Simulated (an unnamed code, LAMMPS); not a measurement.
# Amorphous Cd12Hg24S36 (72 atoms): cost and accuracy of settings, part 2 of 3

Aim: see how far forces, energy and pressure of amorphous Cd12Hg24S36 (72 atoms) move when the settings change, and what each change costs. A setting counts as converged where the r.m.s. difference of forces stays under 1 % of the r.m.s. force.

unnamed code; Kohn-Sham DFT, PBE, PAW (set soft_2, large core), plane waves.

The cell: 12 Cd, 24 Hg and 36 S. The quench rate of 100 K/ps is orders of magnitude faster than experiment. The starting topology of bonds comes from the classical model. Only the Γ point is sampled in the main run, in a cell whose shortest periodic width is 12 Å. Spin–orbit coupling is left out.

So far. Step 4 (Small-core PAW): Forces differ from the reference by 0.73 meV/Å r.m.s., 0.17 % of their size.

### 5. Functional LDA (small core)

LDA has no gradient correction and tends to overbind. Besides, the potentials change from large to small cores.

This step: Kohn-Sham DFT, LDA, PAW (set soft_2), plane waves (unnamed code).

input.yaml

```yaml
crystal:
  lattice:
    - [12.3485, 0.0, 0.0]
    - [0.0, 12.3485, 0.0]
    - [0.0, 0.0, 12.3485]
  atoms:
    [... the 72 atom lines of step 3 ...]
kpoints:
  mp_grid: { grid: [1, 1, 1] }
hamiltonian:
  xc: lda
scf:
  occupations: { method: fermi_dirac, width: 0.025 }
output:
  forces: true
  stress: true
  populations: intrinsic
  dos:
    method: { smearing: { sigma: 0.08 } }
    de: 0.1
    projected: { site_lists: { Cd: [Cd], Hg: [Hg], S: [S] } }
  eigenvalues: true
```

Started as:

```
$ dft run input.yaml --threads 4 --pin off --max-ram 8192MiB --backend cpu --events-out ev --progress --plain --runs-dir out
```

Numbers of over 12 decimals in the logs are rounded to 6 here.

What it wrote:

```text
[...]
Crystal: 72 atoms, lattice volume = 1882.967 Å³
Basis set: ecut = 420 eV, 36785 PW (Γ)
Bands: 562, of which v1, the nominal top of the filled ones, is band 468 counted from 1 (467 counted from 0)
Symmetry: 1 space group operations
[...]
k-points: 1
[...]
SCF iter   1: F=—  HF=-453248.081034 eV  |F-HF|=—  |Δ(HF+E_count)|=         —  Δρ=8.88e-3  dr2=3.98e0  ethr=1.77e-3  ⟨swp⟩=6.0  Hψ=1996  notcnv=0  defer=16
[...]
SCF iter  15: F=—  HF=-453247.558551 eV  |F-HF|=—  |Δ(HF+E_count)|=   6.61e-8  Δρ=2.22e-6  dr2=2.43e-7  ethr=7.33e-11  ⟨swp⟩=2.0  Hψ=530  notcnv=0  defer=78
SCF iter  16: F=-453247.558551 eV  HF=-453247.558551 eV  |F-HF|=8.17e-8  |Δ(HF+E_count)|=   2.75e-8  Δρ=1.28e-6  dr2=9.12e-8  ethr=1.07e-11  ⟨swp⟩=10.0  Hψ=2286  notcnv=0
SCF 1 converged in 16 iterations: F = -453247.558551 eV  dr2 = 9.12e-8
[...]
SCF converged after 16 iterations
Free energy (F): -453247.558551 eV
[...]
Internal energy: -453247.459743 eV  (E = F + TS)
E sigma→0 (E₀):  -453247.509147 eV
Entropy (-TS):   -0.098808 eV (-1.372 meV/atom)
Fermi energy:    7.315340 eV
[...]
Σ components = -453247.558551   (vs F -453247.558551, Δ=0.00e0)
--- Forces (eV/Å), atoms counted from 1 ---
  atom   1  Cd     0.03003291     0.08045821     0.03382035
  atom   2  Cd    -0.16341865    -0.03619658     0.37239947
  atom   3  Cd     0.62265031     0.03801052    -0.21445095
  atom   4  Cd     0.48291224    -0.22497794    -0.59546112
[...]
atom  72  S     -0.15285032     1.44616660     1.02768286
  max |Σ_I F_I| component: 1.07e-4 eV/Å
--- Stress (GPa, compression-positive) ---
       -4.982864      -0.215944      -0.003509
       -0.215944      -5.276825       0.062336
       -0.003509       0.062336      -5.721833
  P = ⅓ Tr σ = -5.3272 GPa (-53.272 kbar)
--- Band table (eV) ---
[...]
--- intrinsic populations: 72 sites ---
  site symbol       q [e]
     0     Cd     18.8039
     1     Cd     18.8485
     2     Cd     18.8489
[...]
71      S      6.7869
  spilling = 0.000000 (of n_electrons = 936.000000)
```

Run time: 88 s. Hardware: 4 threads of Arm Neoverse N1, shared host; peak memory 2.8 GiB.

Keys that differ from the reference: hamiltonian.pseudopotentials.core removed, hamiltonian.pseudopotentials.kind removed and hamiltonian.xc = "lda".

Forces differ from the reference by 83 meV/Å r.m.s., 19 % of their size; the pressure by -4.9 GPa.

### 6. Cutoff 200 eV

The basis is cut, and this run measures the price in accuracy. It goes from 420 to 200 eV.

This step: Kohn-Sham DFT, PBE, PAW (set soft_2, large core), plane waves (unnamed code).

input.yaml, the sections that differ from step 5:

```yaml
hamiltonian:
  xc: pbe
  pseudopotentials: { kind: paw, core: large }
output:
  forces: true
  stress: true
  populations: true
  dos:
    method: { smearing: { sigma: 0.1 } }
    de: 0.1
    projected: { site_lists: { Cd: [Cd], Hg: [Hg], S: [S] } }
  eigenvalues: true
basis:
  ecutwfc: "200 eV"
# crystal, kpoints, scf: as in step 5
```

What it wrote:

```text
Warning: basis.ecutwfc = 200 eV is below the records' recommended 420 eV, and the density's cutoff is lower with it unless basis.ecutrho_ratio is high enough to keep the records' density cutoff: compare with a run at a higher cutoff
[...]
Crystal: 72 atoms, lattice volume = 1882.967 Å³
Basis set: ecut = 200 eV, 12053 PW (Γ), exchange–correlation on 120×120×120 points (8 copies of the dense FFT grid, shifted against one another)
Bands: 447, of which v1, the nominal top of the filled ones, is band 372 counted from 1 (371 counted from 0)
Symmetry: 1 space group operations
[...]
k-points: 1
[...]
SCF iter   1: F=—  HF=-395469.996015 eV  |F-HF|=—  |Δ(HF+E_count)|=         —  Δρ=6.76e-2  dr2=1.57e2  ethr=3.10e-3  ⟨swp⟩=5.0  Hψ=1456  notcnv=0  defer=37
[...]
SCF iter  20: F=-395436.663355 eV  HF=-395436.663355 eV  |F-HF|=3.91e-8  |Δ(HF+E_count)|=   3.18e-8  Δρ=9.35e-7  dr2=4.65e-8  ethr=1.34e-11  ⟨swp⟩=11.0  Hψ=1884  notcnv=0
SCF 1 converged in 20 iterations: F = -395436.663355 eV  dr2 = 4.65e-8
[...]
SCF converged after 20 iterations
Free energy (F): -395436.663355 eV
[...]
Internal energy: -395436.566489 eV  (E = F + TS)
E sigma→0 (E₀):  -395436.614922 eV
Entropy (-TS):   -0.096866 eV (-1.345 meV/atom)
Fermi energy:    6.709694 eV
[...]
--- Forces (eV/Å), atoms counted from 1 ---
  atom   1  Cd     0.04368947     0.09111121     0.02472688
  atom   2  Cd    -0.14894208    -0.05090772     0.39688791
  atom   3  Cd     0.72316695     0.07693272    -0.21682537
  atom   4  Cd     0.32560471    -0.20262609    -0.63372351
  atom   5  Cd     0.14203352    -0.36886859    -0.46755881
  atom   6  Cd    -0.03527326    -0.21647675    -0.18003776
  atom   7  Cd     0.25119599     0.57274515     0.50231263
  atom   8  Cd     0.15689952     0.25224320    -0.09527011
  atom   9  Cd    -0.38254002    -0.17972154     0.15947895
  atom  10  Cd     0.12684675    -0.17012399    -0.10728996
  atom  11  Cd    -0.34283233     0.45270322    -0.00704161
  atom  12  Cd     0.33457463     0.22220828    -0.07395816
  atom  13  Hg     0.44616021    -0.28980842    -0.33577330
  atom  14  Hg    -0.14228226    -0.77693247    -0.62206654
[...]
atom  71  S     -0.33896932     0.58101149    -0.17374886
  atom  72  S     -0.10147453     1.32237434     0.90689864
  max |Σ_I F_I| component: 2.52e-4 eV/Å
--- Stress (GPa, compression-positive) ---
       -0.385851      -0.163136      -0.117895
       -0.163136      -0.525685       0.065175
       -0.117895       0.065175      -1.008836
  P = ⅓ Tr σ = -0.6401 GPa (-6.401 kbar)
--- Band table (eV) ---
[...]
--- Löwdin populations: 72 sites ---
  site symbol       q [e]
     0     Cd     18.7318
     1     Cd     18.7786
     2     Cd     18.7770
[...]
71      S      6.6448
  spilling = 0.009221 (of n_electrons = 744.000000)
```

It took 32 s on 4 threads; peak memory 1.1 GiB; 2 min of CPU time.

The program notes that the cutoff lies under the one recommended for these potentials.

Forces differ from the reference by 56 meV/Å r.m.s., 13 % of their size, far over a tolerance of 1 %; the energy by +4134 meV/atom and the pressure by -0.19 GPa. The setting is coarser than the default on purpose.

### 7. Dispersion D3(BJ)+ATM

Semilocal functionals miss long-range dispersion, so a term for it is added. Such a term doesn't depend on the density, so the levels stay.

This step: Kohn-Sham DFT, PBE+D3(BJ) with three-body term, PAW (set soft_2, large core), plane waves (unnamed code).

input.yaml, the sections that differ from step 6:

```yaml
hamiltonian:
  xc: pbe
  pseudopotentials: { kind: paw, core: large }
  dispersion: d3bjatm
output:
  forces: true
  stress: true
  populations: intrinsic
  dos:
    method: { smearing: { sigma: 0.15 } }
    de: 0.1
    projected: { site_lists: { Cd: [Cd], Hg: [Hg], S: [S] } }
  eigenvalues: true
# crystal, kpoints, scf: as in step 6
# basis: removed
```

What it wrote:

```text
[...]
Crystal: 72 atoms, lattice volume = 1882.967 Å³
Basis set: ecut = 420 eV, 36785 PW (Γ), exchange–correlation on 180×180×180 points (8 copies of the dense FFT grid, shifted against one another)
Bands: 447, of which v1, the nominal top of the filled ones, is band 372 counted from 1 (371 counted from 0)
Symmetry: 1 space group operations
[...]
k-points: 1
[...]
SCF iter   1: F=—  HF=-395772.559295 eV  |F-HF|=—  |Δ(HF+E_count)|=         —  Δρ=3.86e-2  dr2=1.27e2  ethr=3.10e-3  ⟨swp⟩=7.0  Hψ=1831  notcnv=0  defer=18
[...]
SCF iter  17: F=—  HF=-395754.925339 eV  |F-HF|=—  |Δ(HF+E_count)|=   1.57e-7  Δρ=2.30e-6  dr2=2.53e-7  ethr=1.98e-10  ⟨swp⟩=2.0  Hψ=497  notcnv=0  defer=59
SCF iter  18: F=-395754.925339 eV  HF=-395754.925339 eV  |F-HF|=6.58e-8  |Δ(HF+E_count)|=   2.78e-8  Δρ=1.31e-6  dr2=8.19e-8  ethr=1.34e-11  ⟨swp⟩=11.0  Hψ=2074  notcnv=0
SCF 1 converged in 18 iterations: F = -395754.925339 eV  dr2 = 8.19e-8
[...]
SCF converged after 18 iterations
Free energy (F): -395754.925339 eV
[...]
Internal energy: -395754.829270 eV  (E = F + TS)
E sigma→0 (E₀):  -395754.877304 eV
Entropy (-TS):   -0.096069 eV (-1.334 meV/atom)
Fermi energy:    6.697877 eV
[...]
Σ components = -395754.925339   (vs F -395754.925339, Δ=0.00e0)
--- Forces (eV/Å), atoms counted from 1 ---
  atom   1  Cd     0.01090067     0.06485136     0.05061366
  atom   2  Cd    -0.14876689     0.00412001     0.45559111
  atom   3  Cd     0.64675097     0.09589107    -0.23820731
  atom   4  Cd     0.38605309    -0.18071223    -0.62468570
[...]
atom  72  S     -0.08488040     1.39739826     0.95171507
  max |Σ_I F_I| component: 3.61e-5 eV/Å
--- Stress (GPa, compression-positive) ---
       -1.930481      -0.235481      -0.060874
       -0.235481      -2.080192       0.107758
       -0.060874       0.107758      -2.596224
  P = ⅓ Tr σ = -2.2023 GPa (-22.023 kbar)
--- Band table (eV) ---
[...]
--- intrinsic populations: 72 sites ---
  site symbol       q [e]
     0     Cd     18.7700
     1     Cd     18.8148
     2     Cd     18.8165
[...]
71      S      6.8197
  spilling = 0.000000 (of n_electrons = 744.000000)
```

Wall time 77 s (4 threads); peak memory 2.7 GiB; 5 min of CPU time.

Forces differ from the reference by 10 meV/Å r.m.s., 2.4 % of their size; the pressure by -1.8 GPa.

### 8. K-mesh 2×2×2

A denser mesh tests the sampling of the Brillouin zone.

This step: Kohn-Sham DFT, PBE, PAW (set soft_2, large core), plane waves (unnamed code).

input.yaml, the sections that differ from step 7:

```yaml
kpoints:
  mp_grid: { grid: [2, 2, 2] }
hamiltonian:
  xc: pbe
  pseudopotentials: { kind: paw, core: large }
output:
  forces: true
  stress: true
  populations: true
  dos:
    method: { smearing: { sigma: 0.08 } }
    de: 0.1
    projected: { site_lists: { Cd: [Cd], Hg: [Hg], S: [S] } }
  eigenvalues: true
# crystal, scf: as in step 7
```

What it wrote:

```text
[...]
Crystal: 72 atoms, lattice volume = 1882.967 Å³
Basis set: ecut = 420 eV, 36785 PW (Γ), exchange–correlation on 180×180×180 points (8 copies of the dense FFT grid, shifted against one another)
Bands: 447, of which v1, the nominal top of the filled ones, is band 372 counted from 1 (371 counted from 0)
Symmetry: 1 space group operations
[...]
k-points: 8
[...]
SCF iter   1: F=—  HF=-395751.889149 eV  |F-HF|=—  |Δ(HF+E_count)|=         —  Δρ=3.82e-2  dr2=1.23e2  ethr=3.10e-3  ⟨swp⟩=6.4  Hψ=13583  notcnv=0  defer=134
[...]
SCF iter  17: F=—  HF=-395734.620415 eV  |F-HF|=—  |Δ(HF+E_count)|=   7.37e-8  Δρ=2.25e-6  dr2=2.37e-7  ethr=1.19e-10  ⟨swp⟩=2.0  Hψ=4346  notcnv=0  defer=475
SCF iter  18: F=-395734.620415 eV  HF=-395734.620415 eV  |F-HF|=6.80e-8  |Δ(HF+E_count)|=   2.21e-8  Δρ=1.31e-6  dr2=8.30e-8  ethr=1.34e-11  ⟨swp⟩=11.4  Hψ=16395  notcnv=0
SCF 1 converged in 18 iterations: F = -395734.620415 eV  dr2 = 8.30e-8
[...]
SCF converged after 18 iterations
Free energy (F): -395734.620415 eV
[...]
Internal energy: -395734.548999 eV  (E = F + TS)
E sigma→0 (E₀):  -395734.584707 eV
Entropy (-TS):   -0.071417 eV (-0.992 meV/atom)
Fermi energy:    6.702268 eV
[...]
Σ components = -395734.620415   (vs F -395734.620415, Δ=0.00e0)
--- Forces (eV/Å), atoms counted from 1 ---
  atom   1  Cd     0.09580961     0.06569580     0.06111379
  atom   2  Cd    -0.12852998    -0.02005777     0.38353904
  atom   3  Cd     0.60733415     0.08936339    -0.25379748
  atom   4  Cd     0.34184692    -0.17656472    -0.63998780
[...]
atom  72  S     -0.04119157     1.22437363     0.81008375
  max |Σ_I F_I| component: 7.30e-5 eV/Å
--- Stress (GPa, compression-positive) ---
       -0.239423      -0.253579      -0.069936
       -0.253579      -0.416661       0.129021
       -0.069936       0.129021      -0.950699
  P = ⅓ Tr σ = -0.5356 GPa (-5.356 kbar)
--- Band table (eV; the first three rows and the last of 8) ---
[...]
--- Löwdin populations: 72 sites ---
  site symbol       q [e]
     0     Cd     18.7388
     1     Cd     18.7885
     2     Cd     18.7904
[...]
71      S      6.6411
  spilling = 0.009255 (of n_electrons = 744.000000)
```

Wall time 12 min (4 threads); peak memory 6.5 GiB; 46 min of CPU time.

The program notes that it cut back its work space to fit the memory limit.

Forces differ from the reference by 66 meV/Å r.m.s., 15 % of their size, far over a tolerance of 1 %; the energy by -4.3 meV/atom and the pressure by -0.087 GPa. It took 12 min and 18 cycles; the reference's time can't be set against it, since the two runs asked for unlike analyses. This is the tighter run, so the reference isn't converged in this setting (nor is this run shown to be).

### 9. Cutoff 600 eV

A higher cutoff tests whether the basis of the reference is converged. It goes from 420 to 600 eV.

input.yaml, the sections that differ from step 8:

```yaml
kpoints:
  mp_grid: { grid: [1, 1, 1] }
output:
  forces: true
  stress: true
  populations: true
  dos:
    method: { smearing: { sigma: 0.15 } }
    de: 0.1
    projected: { site_lists: { Cd: [Cd], Hg: [Hg], S: [S] } }
  eigenvalues: true
basis:
  ecutwfc: "600 eV"
# crystal, hamiltonian, scf: as in step 8
```

What it wrote:

```text
[...]
Crystal: 72 atoms, lattice volume = 1882.967 Å³
Basis set: ecut = 600 eV, 62741 PW (Γ), exchange–correlation on 200×200×200 points (8 copies of the dense FFT grid, shifted against one another)
Bands: 447, of which v1, the nominal top of the filled ones, is band 372 counted from 1 (371 counted from 0)
Symmetry: 1 space group operations
[...]
k-points: 1
[...]
SCF iter   1: F=—  HF=-395752.016454 eV  |F-HF|=—  |Δ(HF+E_count)|=         —  Δρ=3.85e-2  dr2=1.27e2  ethr=3.10e-3  ⟨swp⟩=7.0  Hψ=1955  notcnv=0  defer=24
[...]
SCF iter  17: F=—  HF=-395734.387641 eV  |F-HF|=—  |Δ(HF+E_count)|=   1.51e-7  Δρ=2.35e-6  dr2=2.60e-7  ethr=1.93e-10  ⟨swp⟩=2.0  Hψ=497  notcnv=0  defer=59
SCF iter  18: F=-395734.387641 eV  HF=-395734.387641 eV  |F-HF|=7.03e-8  |Δ(HF+E_count)|=   2.78e-8  Δρ=1.34e-6  dr2=8.76e-8  ethr=1.34e-11  ⟨swp⟩=12.0  Hψ=2304  notcnv=0
SCF 1 converged in 18 iterations: F = -395734.387641 eV  dr2 = 8.76e-8
[...]
SCF converged after 18 iterations
Free energy (F): -395734.387641 eV
[...]
Internal energy: -395734.291580 eV  (E = F + TS)
E sigma→0 (E₀):  -395734.339611 eV
Entropy (-TS):   -0.096061 eV (-1.334 meV/atom)
Fermi energy:    6.697752 eV
[...]
Σ components = -395734.387641   (vs F -395734.387641, Δ=0.00e0)
--- Forces (eV/Å), atoms counted from 1 ---
  atom   1  Cd     0.00887242     0.05224410     0.04502264
  atom   2  Cd    -0.15283345     0.00387732     0.45867403
  atom   3  Cd     0.64275690     0.11463844    -0.22569283
  atom   4  Cd     0.37443839    -0.19034335    -0.60386478
[...]
atom  72  S     -0.07981530     1.40417354     0.94629603
  max |Σ_I F_I| component: 3.14e-5 eV/Å
--- Stress (GPa, compression-positive) ---
       -0.174215      -0.235596      -0.066605
       -0.235596      -0.334491       0.102716
       -0.066605       0.102716      -0.843772
  P = ⅓ Tr σ = -0.4508 GPa (-4.508 kbar)
--- Band table (eV) ---
[...]
--- Löwdin populations: 72 sites ---
  site symbol       q [e]
     0     Cd     18.7473
     1     Cd     18.7949
     2     Cd     18.7956
[...]
71      S      6.6560
  spilling = 0.009201 (of n_electrons = 744.000000)
```

Wall time 2 min (4 threads); peak memory 4 GiB; 7.8 min of CPU time.

Forces differ from the reference by 0.23 meV/Å r.m.s., 0.052 % of their size, well within a tolerance of 1 %; the energy by -1.1 meV/atom. It took 2 min and 18 cycles; the reference's time can't be set against it, since the two runs asked for unlike analyses.

### 10. Another setting: total_charge = 1

Changed here: total_charge = 1.

input.yaml: that of step 9 with these lines changed.

```diff
@@ -19,3 +19,3 @@
   dos:
-    method: { smearing: { sigma: 0.15 } }
+    method: { smearing: { sigma: 0.08 } }
     de: 0.1
@@ -23,3 +23,2 @@
   eigenvalues: true
-basis:
-  ecutwfc: "600 eV"
+total_charge: 1
```

What it wrote:

```text
[...]
Crystal: 72 atoms, lattice volume = 1882.967 Å³
Basis set: ecut = 420 eV, 36785 PW (Γ), exchange–correlation on 180×180×180 points (8 copies of the dense FFT grid, shifted against one another)
Bands: 446, of which v1, the nominal top of the filled ones, is band 372 counted from 1 (371 counted from 0)
Symmetry: 1 space group operations
[...]
k-points: 1
[...]
SCF iter   1: F=—  HF=-395760.384908 eV  |F-HF|=—  |Δ(HF+E_count)|=         —  Δρ=4.12e-2  dr2=1.39e2  ethr=3.10e-3  ⟨swp⟩=7.0  Hψ=1821  notcnv=0  defer=17
[...]
SCF iter  16: F=—  HF=-395740.977928 eV  |F-HF|=—  |Δ(HF+E_count)|=   5.16e-8  Δρ=1.78e-6  dr2=1.55e-7  ethr=8.50e-11  ⟨swp⟩=2.0  Hψ=496  notcnv=0  defer=58
SCF iter  17: F=-395740.977928 eV  HF=-395740.977928 eV  |F-HF|=3.60e-8  |Δ(HF+E_count)|=   1.34e-8  Δρ=9.38e-7  dr2=4.30e-8  ethr=1.35e-11  ⟨swp⟩=11.0  Hψ=2059  notcnv=0
SCF 1 converged in 17 iterations: F = -395740.977928 eV  dr2 = 4.30e-8
[...]
SCF converged after 17 iterations
Free energy (F): -395740.977928 eV
[...]
Internal energy: -395740.896469 eV  (E = F + TS)
E sigma→0 (E₀):  -395740.937198 eV
Entropy (-TS):   -0.081459 eV (-1.131 meV/atom)
Fermi energy:    6.638832 eV
[...]
Σ components = -395740.977928   (vs F -395740.977928, Δ=0.00e0)
--- Forces (eV/Å), atoms counted from 1 ---
  atom   1  Cd    -0.00274604     0.05853846     0.03711356
  atom   2  Cd    -0.15854813    -0.02204905     0.46713345
  atom   3  Cd     0.63675215     0.12525816    -0.20602232
  atom   4  Cd     0.38356991    -0.16779144    -0.59389564
[...]
atom  72  S     -0.04244089     1.38857978     0.95213989
  max |Σ_I F_I| component: 3.10e-5 eV/Å
--- Stress (GPa, compression-positive) ---
       -0.307208      -0.184080      -0.058802
       -0.184080      -0.529147       0.081232
       -0.058802       0.081232      -0.972024
  P = ⅓ Tr σ = -0.6028 GPa (-6.028 kbar)
--- Band table (eV) ---
[...]
--- Löwdin populations: 72 sites ---
  site symbol       q [e]
     0     Cd     18.7419
     1     Cd     18.7903
     2     Cd     18.7896
[...]
71      S      6.6429
  spilling = 0.009049 (of n_electrons = 743.000000)
```

The job ended after 75 s (4 threads; peak memory 2.7 GiB).

Forces differ from the reference by 32 meV/Å r.m.s., 7.4 % of their size.

### 11. All settings compared

Each row is set against the plane-wave reference (Kohn-Sham DFT, PBE, PAW (set soft_2, large core), plane waves; r.m.s. force component 0.434 eV/Å). Energies are set beside the reference only for runs with its functional, potentials and electron count. The program adds a Pulay correction for the finite basis to its stress, so pressure follows the cutoff otherwise than in a code without one. Times are for 4 threads of Arm Neoverse N1, shared host. The reference's time includes ELF and grids, which some other runs skip.

```csv
run,"Δ force, r.m.s. (meV/Å)",share of r.m.s. force (%),Δ energy (meV/atom),Δ pressure (GPa),cycles,time,host memory (GiB)
reference,-,-,-,-,18,82 s,2.7
small-core PAW,0.726,0.167,-,0.0112,16,90 s,3.0
functional LDA (small core),83.2,19.2,-,-4.88,16,88 s,2.8
cutoff 200 eV,56.2,13.0,4134,-0.192,20,32 s,1.1
dispersion D3(BJ)+ATM,10.3,2.38,-,-1.75,18,77 s,2.7
k-mesh 2×2×2,65.8,15.2,-4.33,-0.0872,18,12 min,6.5
cutoff 600 eV,0.225,0.0519,-1.09,-0.0024,18,2 min,4.0
total_charge = 1,32.0,7.39,-,-,17,75 s,2.7
```

[end of part 2 of 3]

[Logs are printed without paths, hosts, clocks, repeated set-up lines and the standing remarks that a program may print on its own settings, such as how far it seeks lower states.]

[Hosts, paths, dates, database ids (printed as entryN), source tags and the programs' standing remarks are cut or masked in the printed files.]
